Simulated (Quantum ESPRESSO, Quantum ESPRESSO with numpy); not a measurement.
# CsH (invented, h-BN type): Seebeck coefficient, 300 K against p-type doping, fitted and tested on a withheld row

System: CsH (invented, h-BN type), 2 Cs and 2 H in the cell, space group P6_3/mmc. Cell as run: a = 5.092, b = 5.092, c = 6.077 Å, angles 90.0, 90.0, 120.0°, 4 atoms. From the study “Carriers in CsH (invented, h-BN type)”.

Method: DFT LDA, scalar-relativistic, plane waves, PseudoDojo stringent norm-conserving pseudopotentials (Quantum ESPRESSO 7.5). Settings shared by all rows: cutoff 74 Ry. Semilocal functionals usually give gaps that are too small, and light masses that are too light along with them. Spin–orbit coupling is left out, which can shift and split bands of the heavier elements. The structure was built on a prototype and is not known to exist; its stability against other structures was not tested.

Mean of the diagonal.

Computed values, one withheld:

| p-type doping (cm⁻³) | Seebeck coefficient, 300 K (μV/K) |
| --- | --- |
| 1.000e17 | 849.3 |
| 1.000e18 | 651.0 |
| 3.000e18 | ? |
| 1.000e19 | 453.1 |
| 3.000e19 | 359.6 |
| 1.000e20 | 259.7 |
| 3.000e20 | 175.4 |
| 1.000e21 | 99.9 |

**Question.** Fit the rows given and predict the Seebeck coefficient, 300 K at p-type doping = 3.000e18 cm⁻³.

**Law.** For a non-degenerate semiconductor the Seebeck coefficient moves by (k/e) ln 10 = 198 μV/K for each decade of carriers, a straight line in log10 n. Only rows with |S| over 200 μV/K (a picked bound, near the onset of degeneracy) and past any maximum of |S| are used. In symbols, S = c0 + c1 log10 n, with Seebeck coefficient, 300 K in μV/K.

**Fit.** Least squares on 5 rows: the means are 18.6954 for log10 n and 514.54 for the value; the sums about the means are Sxx = 5.76362 and Sxy = -1134.73. So c1 = Sxy/Sxx = -196.877 and c0 = 514.54 − c1 × 18.6954 = 4195.24.

| p-type doping (cm⁻³) | log10 n | computed | fit | computed − fit |
| --- | --- | --- | --- | --- |
| 1.000e17 | 17 | 849.3 | 848.33 | 0.97 |
| 1.000e18 | 18 | 651.0 | 651.45 | -0.45 |
| 1.000e19 | 19 | 453.1 | 454.58 | -1.48 |
| 3.000e19 | 19.477 | 359.6 | 360.67 | -1.07 |
| 1.000e20 | 20 | 259.7 | 257.70 | 2.00 |

The slope is -197 μV/K a decade, 99 % of the non-degenerate 198.

**Prediction.** At p-type doping = 3.000e18 cm⁻³, log10 n = 18.477, so the law predicts 557.54 μV/K. The computed value is 556.4 μV/K, 1.14 below the prediction (0.2 % of it). The row lies between fitted rows, so this is an interpolation. The miss is about equal to the rms residual of the fit, 1.30.

Measured cost of this study's runs, whether or not they are used above (Quantum ESPRESSO's pw.x, LDA, CsH, 4 atoms, cutoff 74 Ry), all on 4 MPI ranks of Arm Neoverse V2, shared host:

| run | k-mesh | dense mesh | runs | wall time |
| --- | --- | --- | --- | --- |
| SCF | 6×6×2 | – | 1 | 11 s |
| cell relaxation | 6×6×4 | – | 1 | 5.7 min |
| SCF | 6×6×4 | – | 1 | 17 s |
| states at fixed density | 18×18×10 | 18×18×10 | 1 | 3.3 min |
| bands at fixed density | – | – | 4 | 20 s to 1.7 min each |

Each time is that of one step. Some steps read the files of earlier runs, which need not all be listed here.

[Hosts, paths, dates, database ids (printed as entryN), source tags and the programs' standing remarks are cut or masked in the printed files.]
